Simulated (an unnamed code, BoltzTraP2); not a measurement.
**K3OF (invented, antiperovskite type): deformation potentials from strained cells**

What does a small strain do to the gap and valleys of K3OF (invented, antiperovskite type)? The cell was relaxed beforehand at this level; its volume lies 25.4 % under that of the starting entry.

Program: the unnamed code. Level of theory: DFT PBEsol, scalar-relativistic, plane waves, PAW. Results are calculated unless marked as measured.

## 1. Set-up

Symmetry: Pm-3m, No. 221, cubic system. The conventional cell has a = 5.042 Å, b = 5.042 Å, c = 5.042 Å, α = 90.00°, β = 90.00°, γ = 90.00°. Nearest to F lie 12 K at 3.57 Å. Nearest to O lie 6 K at 2.52 Å. K has 2 O at 2.52 Å nearest. Farther neighbours and most contacts between anions are not listed.

## 2. Tighter thresholds

The runs that follow take small differences, which need a base closer to rest than an ordinary relaxation gives.

Input file input.yaml:

```yaml
crystal:
  lattice:
    - [5.0419352997, 0.0, 0.0]
    - [0.0, 5.0419352997, 0.0]
    - [0.0, 0.0, 5.0419352997]
  atoms:
    - { symbol: F, position: [0.0, 0.0, 0.0] }
    - { symbol: O, position: [0.5, 0.5, 0.5] }
    - { symbol: K, position: [0.5, 0.5, 0.0] }
    - { symbol: K, position: [0.5, 0.0, 0.5] }
    - { symbol: K, position: [0.0, 0.5, 0.5] }
kpoints:
  mp_grid: { grid: [6, 6, 6] }
hamiltonian:
  xc: pbesol
scf:
  occupations: { method: fixed }
output:
  forces: true
  stress: true
  eigenvalues: true
relax:
  adjacent_minimum: "off"
  f_tol: 0.001
  max_steps: 60
  cell: { stress_tol: 0.01 }
```

Launch:

```sh
dft run input.yaml --threads 4 --pin off --max-ram 9216MiB --backend cpu --events-out ev --progress --plain --runs-dir out
```

Numbers of over 12 decimals in the logs are rounded to 6 here.

The program printed:

```text
Engine: dft, x86_64-unknown-linux-gnu
Pseudopotentials: kind: paw
Pseudopotential: F, paw, valence charge 7, recommended cutoff 420 eV (normal), F.paw
Pseudopotential: O, paw, valence charge 6, recommended cutoff 420 eV (normal), O.paw
Pseudopotential: K, paw, valence charge 9, recommended cutoff 420 eV (normal), K.paw
Functional definition: PBEsol
  exchange = pbesol_x
  correlation = pbesol_c
[...]
cell:  # Å, volume = 128.1716 Å³
    - [5.0419352997, 0.0, 0.0]
    - [0.0, 5.0419352997, 0.0]
    - [0.0, 0.0, 5.0419352997]
  atoms:
    - { symbol: F, position: [0.0, 0.0, 0.0] }
    - { symbol: O, position: [0.5, 0.5, 0.5] }
    - { symbol: K, position: [0.5, 0.5, 0.0] }
    - { symbol: K, position: [0.5, 0.0, 0.5] }
    - { symbol: K, position: [0.0, 0.5, 0.5] }
[key lines of the parts left out:]
SCF converged after 9 iterations
Free energy (F): -5911.544728 eV
Fermi energy:    3.744081 eV
P = ⅓ Tr σ = 0.0047 GPa (0.047 kbar)
```

Elapsed: 1.9 s, on 4 threads of Intel Xeon Platinum 8488C (Sapphire Rapids), shared host; peak memory 0.51 GiB.

Little changed from the start: no atom moved by 0.005 Å and no cell edge by 0.1 %.

Numbers from this step:

```yaml
free_energy: -5911.5447 eV
pressure: 0.004686 GPa
energy_per_atom: -1182.3089 eV
volume_per_atom: 25.63 Å³
vbm_k: 0, 0, 0
cbm_k: 0, 0, 0
gap_on_the_ground_state_mesh: 0.9350 eV
direct_gap_on_the_ground_state_mesh: 0.9350 eV
```

## 3. Effective masses

The curvature is taken from levels at small steps around each extremum, in 13 directions and at two step lengths.

input.yaml, the sections that differ from step 2:

```yaml
scf:
  occupations: { method: gaussian, width: 0.01 }
  n_extra_bands: 11
output:
  eigenvalues: true
  eigenstates:
    kpoints:
      - [0.0, 0.0, 0.0]
      - [0.006419591, 0.0, 0.0]
      - [0.0, 0.006419591, 0.0]
      - [0.0, 0.0, 0.006419591]
      - [0.004539337, 0.004539337, 0.0]
      - [0.004539337, -0.004539337, 0.0]
      - [0.004539337, 0.0, 0.004539337]
      - [0.004539337, 0.0, -0.004539337]
      [... 98 more points cut here ...]
checkpoint:
  read: start.run
  write: ck
  compress: false
  write_wavefunctions: false
  write_every: 100000
# crystal, kpoints, hamiltonian: as in step 2
# relax: removed
```

The program printed:

```text
Warning: checkpoint.read: basis.xc_grid differs: saved 2, current 1 (points along each axis for each point of the dense box; where the key is left out runs that use forces, runs that use the stress, dielectric runs by a finite field, finite-displacement phonons, runs of phonons.displacement_patterns under a GGA or a meta-GGA, phonons by method: dfpt, dielectric runs by the response, runs on support functions, runs on [...]
[...]
--- Band table (eV; the first three rows and the last of 20) ---
  k-point 0: bands = [... 16 lower, 0.7281, 3.7443, 3.7443, 3.7443, 4.6799, 7.5919, 7.5919, 8.6217, ... 7 higher]
  k-point 1: bands = [... 16 lower, 0.7228, 3.4646, 3.7141, 3.7141, 4.9777, 7.5804, 7.8038, 8.7151, ... 7 higher]
  k-point 2: bands = [... 16 lower, 0.7119, 2.9973, 3.6559, 3.6559, 5.6733, 7.3159, 8.3473, 8.9475, ... 7 higher]
  k-point 19: bands = [... 16 lower, 0.6774, 2.5472, 2.5472, 2.5472, 7.4851, 8.7265, 8.7265, 8.7265, ... 7 higher]
[key lines of the parts left out:]
SCF converged after 2 iterations
Free energy (F): -5911.544960 eV
Fermi energy:    4.212186 eV
```

Wall time 2.9 s (4 threads); peak memory 0.54 GiB; 11 s of CPU time.

Numbers from this step:

* free energy: -5911.5450 eV
* energy per atom: -1182.3090 eV
* gap: 0.9356 eV
* gap on the ground-state mesh: 0.9356 eV
* direct gap on the ground-state mesh: 0.9356 eV
* least direct gap at the extrema: 0.9356 eV

Principal masses from central differences at 0.008 and 0.03 1/Å; none where several bands meet, where no mass tensor could be fitted or where the gap at the point is too small for a parabola. Band extrema:

| band | point | k1 | k2 | k3 | valleys in the zone | degeneracy | E - E_VBM (eV) | direct gap there (eV) | m1 (m_e) | m2 (m_e) | m3 (m_e) | DOS mass of one valley (m_e) | conductivity mass (m_e) | non-parabolicity (1/eV) |
| --- | --- | --- | --- | --- | --- | --- | --- | --- | --- | --- | --- | --- | --- | --- |
| conduction | Γ | 0 | 0 | 0 | 1 | 1 | 0.9356 | 0.9356 | 0.478 | 0.478 | 0.478 | 0.478 | 0.478 | - |
| valence | Γ | 0 | 0 | 0 | 1 | 3 | 0 | 0.9356 | - | - | - | - | - | - |

The refined gap is 0.936 eV, within a few meV of the value on the ground-state mesh. The valence top is threefold here, which spin–orbit coupling would split.

## 4. Strained cell: uniform, +0.5 %

Uniform scaling of the cell gives the volume potentials and the stiffness against it.

The cell differs from the one that the last finished run ended in (a 5.042 → 5.067 Å, b 5.042 → 5.067 Å, c 5.042 → 5.067 Å).

Input file input.yaml:

```yaml
crystal:
  lattice:
    - [5.0671449762, 0.0, 0.0]
    - [0.0, 5.0671449762, 0.0]
    - [0.0, 0.0, 5.0671449762]
  atoms:
    - { symbol: F, position: [0.0, 0.0, 0.0] }
    - { symbol: O, position: [0.5, 0.5, 0.5] }
    - { symbol: K, position: [0.5, 0.5, 0.0] }
    - { symbol: K, position: [0.5, 0.0, 0.5] }
    - { symbol: K, position: [0.0, 0.5, 0.5] }
kpoints:
  mp_grid: { grid: [4, 4, 4] }
hamiltonian:
  xc: pbesol
scf:
  occupations: { method: gaussian, width: 0.01 }
  n_extra_bands: 9
output:
  forces: true
  stress: true
  eigenvalues: true
  eigenstates: { kpoints: [[0.0, 0.0, 0.0], [0.0, 0.0, 0.0]] }
  write_potential: true
  volumetric_format: npy
```

The program printed:

```text
[...]
Crystal: 5 atoms, lattice volume = 130.104 Å³
Basis set: ecut = 420 eV, 2517 PW (Γ), exchange–correlation on 72×72×72 points (8 copies of the dense FFT grid, shifted against one another)
Bands: 29, of which v1, the nominal top of the filled ones, is band 20 counted from 1 (19 counted from 0)
Symmetry: 48 space group operations
[...]
k-points: 10 of 64
[...]
k-point 0: bands = [... 16 lower, 0.6643, 3.6301, 3.6301, 3.6301, 4.5645, 7.4851, 7.4851, 8.5193, ... 5 higher]
  k-point 1: bands = [... 16 lower, 0.6539, 3.1202, 3.5719, 3.5719, 5.1688, 7.3873, 7.9364, 8.7171, ... 5 higher]
  k-point 2: bands = [... 16 lower, 0.6435, 2.6958, 3.5171, 3.5171, 6.3154, 6.5577, 8.6208, 8.9971, ... 5 higher]
  k-point 9: bands = [... 16 lower, 0.6141, 2.4683, 2.4683, 2.4683, 7.3830, 8.5897, 8.5897, 8.5897, ... 5 higher]
[key lines of the parts left out:]
SCF converged after 8 iterations
Free energy (F): -5911.541734 eV
Fermi energy:    4.097388 eV
P = ⅓ Tr σ = -0.3133 GPa (-3.133 kbar)
```

Run time: 0.8 s. Hardware: 4 threads; peak memory 0.45 GiB.

A gap read on the k-mesh alone can miss the band edges.

From the run's Fermi level; bands 1 to 20 are filled. Levels at the listed points:

```
k1  k2  k3  band 18 (eV)  band 19 (eV)  band 20 (eV)  band 21 (eV)  band 22 (eV)  band 23 (eV)
 0   0   0       -0.4673       -0.4673       -0.4673        0.4671         3.388         3.388
 0   0   0       -0.4673       -0.4673       -0.4673        0.4671         3.388         3.388
```

The pressure is -0.31 GPa.

## 5. Strained cell: uniform, -0.5 %

The opposite sign, so that central differences cancel the even orders.

The cell differs from the one that the last finished run ended in (a 5.067 → 5.017 Å, b 5.067 → 5.017 Å, c 5.067 → 5.017 Å).

Changes to input.yaml since step 4:

```diff
@@ -2,5 +2,5 @@
   lattice:
-    - [5.0671449762, 0.0, 0.0]
-    - [0.0, 5.0671449762, 0.0]
-    - [0.0, 0.0, 5.0671449762]
+    - [5.0167256232, 0.0, 0.0]
+    - [0.0, 5.0167256232, 0.0]
+    - [0.0, 0.0, 5.0167256232]
   atoms:
```

The program printed:

```text
[...]
Crystal: 5 atoms, lattice volume = 126.259 Å³
Basis set: ecut = 420 eV, 2517 PW (Γ), exchange–correlation on 72×72×72 points (8 copies of the dense FFT grid, shifted against one another)
Bands: 29, of which v1, the nominal top of the filled ones, is band 20 counted from 1 (19 counted from 0)
Symmetry: 48 space group operations
[...]
k-points: 10 of 64
[...]
k-point 0: bands = [... 16 lower, 0.7919, 3.8700, 3.8700, 3.8700, 4.7980, 7.6993, 7.6993, 8.7273, ... 5 higher]
  k-point 1: bands = [... 16 lower, 0.7805, 3.3333, 3.8082, 3.8082, 5.4135, 7.6248, 8.1634, 8.9296, ... 5 higher]
  k-point 2: bands = [... 16 lower, 0.7690, 2.8833, 3.7501, 3.7501, 6.5713, 6.8292, 8.8657, 9.2158, ... 5 higher]
  k-point 9: bands = [... 16 lower, 0.7411, 2.6354, 2.6354, 2.6354, 7.5900, 8.8681, 8.8681, 8.8681, ... 5 higher]
[key lines of the parts left out:]
SCF converged after 8 iterations
Free energy (F): -5911.541285 eV
Fermi energy:    4.334028 eV
P = ⅓ Tr σ = 0.3522 GPa (3.522 kbar)
```

Run time: 0.8 s. Hardware: 4 threads; peak memory 0.45 GiB.

From the run's Fermi level; bands 1 to 20 are filled. Levels at the listed points:

| k1 | k2 | k3 | band 18 (eV) | band 19 (eV) | band 20 (eV) | band 21 (eV) | band 22 (eV) | band 23 (eV) |
| --- | --- | --- | --- | --- | --- | --- | --- | --- |
| 0 | 0 | 0 | -0.4641 | -0.4641 | -0.4641 | 0.4639 | 3.365 | 3.365 |
| 0 | 0 | 0 | -0.4641 | -0.4641 | -0.4641 | 0.4639 | 3.365 | 3.365 |

The pressure is 0.35 GPa.

The run ends at a pressure of 0.35 GPa.

## 6. Strained cell: along z, +0.5 %

A stretch along z lowers the symmetry: it can split degenerate edges and shift valleys on the z axis against those on x and y.

The cell differs from the one that the last finished run ended in (a 5.017 → 5.042 Å, b 5.017 → 5.042 Å, c 5.017 → 5.067 Å).

Changes to input.yaml since step 5:

```diff
@@ -2,5 +2,5 @@
   lattice:
-    - [5.0167256232, 0.0, 0.0]
-    - [0.0, 5.0167256232, 0.0]
-    - [0.0, 0.0, 5.0167256232]
+    - [5.0419352997, 0.0, 0.0]
+    - [0.0, 5.0419352997, 0.0]
+    - [0.0, 0.0, 5.0671449762]
   atoms:
```

The program printed:

```text
[...]
Crystal: 5 atoms, lattice volume = 128.812 Å³
Basis set: ecut = 420 eV, 2517 PW (Γ), exchange–correlation on 72×72×72 points (8 copies of the dense FFT grid, shifted against one another)
Bands: 29, of which v1, the nominal top of the filled ones, is band 20 counted from 1 (19 counted from 0)
Symmetry: 16 space group operations
[...]
k-points: 18 of 64
[...]
k-point 0: bands = [... 16 lower, 0.7066, 3.6918, 3.7174, 3.7174, 4.6413, 7.5469, 7.5647, 8.5822, ... 5 higher]
  k-point 1: bands = [... 16 lower, 0.6962, 3.1822, 3.6598, 3.6598, 5.2467, 7.4540, 8.0154, 8.7959, ... 5 higher]
  k-point 2: bands = [... 16 lower, 0.6856, 2.7577, 3.6054, 3.6054, 6.3962, 6.6320, 8.6975, 9.0725, ... 5 higher]
  k-point 17: bands = [... 16 lower, 0.6563, 2.5202, 2.5246, 2.5246, 7.4512, 8.6698, 8.6698, 8.7047, ... 5 higher]
[key lines of the parts left out:]
SCF converged after 8 iterations
Free energy (F): -5911.542906 eV
Fermi energy:    4.179365 eV
P = ⅓ Tr σ = -0.1009 GPa (-1.009 kbar)
```

The job ended after 1.1 s (4 threads; peak memory 0.48 GiB).

From the run's Fermi level; bands 1 to 20 are filled. Levels at the listed points:

| k1 | k2 | k3 | band 18 (eV) | band 19 (eV) | band 20 (eV) | band 21 (eV) | band 22 (eV) | band 23 (eV) |
| --- | --- | --- | --- | --- | --- | --- | --- | --- |
| 0 | 0 | 0 | -0.4875 | -0.462 | -0.462 | 0.4619 | 3.368 | 3.385 |
| 0 | 0 | 0 | -0.4875 | -0.462 | -0.462 | 0.4619 | 3.368 | 3.385 |

At this level the gap is 0.92 eV on the k-mesh of the self-consistent run, which can miss the band edges.

## 7. Strained cell: along z, -0.5 %

The opposite sign, so that central differences cancel the even orders.

The cell differs from the one that the last finished run ended in (c 5.067 → 5.017 Å).

Changes to input.yaml since step 6:

```diff
@@ -4,3 +4,3 @@
     - [0.0, 5.0419352997, 0.0]
-    - [0.0, 0.0, 5.0671449762]
+    - [0.0, 0.0, 5.0167256232]
   atoms:
```

The program printed:

```text
[...]
Crystal: 5 atoms, lattice volume = 127.531 Å³
Basis set: ecut = 420 eV, 2517 PW (Γ), exchange–correlation on 72×72×72 points (8 copies of the dense FFT grid, shifted against one another)
Bands: 29, of which v1, the nominal top of the filled ones, is band 20 counted from 1 (19 counted from 0)
Symmetry: 16 space group operations
[...]
k-points: 18 of 64
[...]
k-point 0: bands = [... 16 lower, 0.7499, 3.7799, 3.7799, 3.8066, 4.7190, 7.6183, 7.6361, 8.6454, ... 5 higher]
  k-point 1: bands = [... 16 lower, 0.7370, 3.2697, 3.7178, 3.7178, 5.3334, 7.5567, 8.0829, 8.8493, ... 5 higher]
  k-point 2: bands = [... 16 lower, 0.7257, 2.8198, 3.6592, 3.6592, 6.4882, 6.7532, 8.7875, 9.1390, ... 5 higher]
  k-point 17: bands = [... 16 lower, 0.6982, 2.5772, 2.5772, 2.5822, 7.5202, 8.7507, 8.7861, 8.7861, ... 5 higher]
[key lines of the parts left out:]
SCF converged after 8 iterations
Free energy (F): -5911.542963 eV
Fermi energy:    4.262840 eV
P = ⅓ Tr σ = 0.1213 GPa (1.213 kbar)
```

Wall time 1.1 s (4 threads); peak memory 0.48 GiB; 3.6 s of CPU time.

From the run's Fermi level; bands 1 to 20 are filled. Levels at the listed points:

```csv
k1,k2,k3,band 18 (eV),band 19 (eV),band 20 (eV),band 21 (eV),band 22 (eV),band 23 (eV)
0,0,0,-0.4829,-0.4829,-0.4562,0.4562,3.356,3.373
0,0,0,-0.4829,-0.4829,-0.4562,0.4562,3.356,3.373
```

The run ends at a pressure of 0.12 GPa.

## 8. Strained cell: shear along [111], +0.5 %

A shear along [111] gives the trigonal potential and C44.

The cell differs from the one that the last finished run ended in (c 5.017 → 5.042 Å, α 90.0 → 89.4°, β 90.0 → 89.4°, γ 90.0 → 89.4°).

Changes to input.yaml since step 7:

```diff
@@ -2,5 +2,5 @@
   lattice:
-    - [5.0419352997, 0.0, 0.0]
-    - [0.0, 5.0419352997, 0.0]
-    - [0.0, 0.0, 5.0167256232]
+    - [5.0419352997, 0.0252096765, 0.0252096765]
+    - [0.0252096765, 5.0419352997, 0.0252096765]
+    - [0.0252096765, 0.0252096765, 5.0419352997]
   atoms:
```

The program printed:

```text
[...]
Crystal: 5 atoms, lattice volume = 128.162 Å³
Basis set: ecut = 420 eV, 2517 PW (Γ), exchange–correlation on 72×72×72 points (8 copies of the dense FFT grid, shifted against one another)
Bands: 29, of which v1, the nominal top of the filled ones, is band 20 counted from 1 (19 counted from 0)
Symmetry: 12 space group operations
[...]
k-points: 13 of 64
[...]
k-point 0: bands = [... 16 lower, 0.7281, 3.7471, 3.7471, 3.7532, 4.6804, 7.5916, 7.5916, 8.5859, ... 5 higher]
  k-point 1: bands = [... 16 lower, 0.7175, 3.2262, 3.6870, 3.6915, 5.2903, 7.5054, 8.0492, 8.8164, ... 5 higher]
  k-point 2: bands = [... 16 lower, 0.7068, 2.7893, 3.6304, 3.6351, 6.4427, 6.6925, 8.7427, 9.1037, ... 5 higher]
  k-point 12: bands = [... 16 lower, 0.6786, 2.5396, 2.5580, 2.5580, 7.4857, 8.6603, 8.7627, 8.7627, ... 5 higher]
[key lines of the parts left out:]
SCF converged after 8 iterations
Free energy (F): -5911.542605 eV
Fermi energy:    4.216793 eV
P = ⅓ Tr σ = 0.0069 GPa (0.069 kbar)
```

Elapsed: 0.9 s, on 4 threads; peak memory 0.46 GiB; 2.8 s of CPU time.

(Part 1 of 2 ends here.)

[Launcher and loader lines and one remark on files are left out of these logs.]

[Logs are printed without paths, hosts, clocks, repeated set-up lines and the standing remarks that a program may print on its own settings, such as how far it seeks lower states.]

[Hosts, paths, dates, database ids (printed as entryN), source tags and the programs' standing remarks are cut or masked in the printed files.]
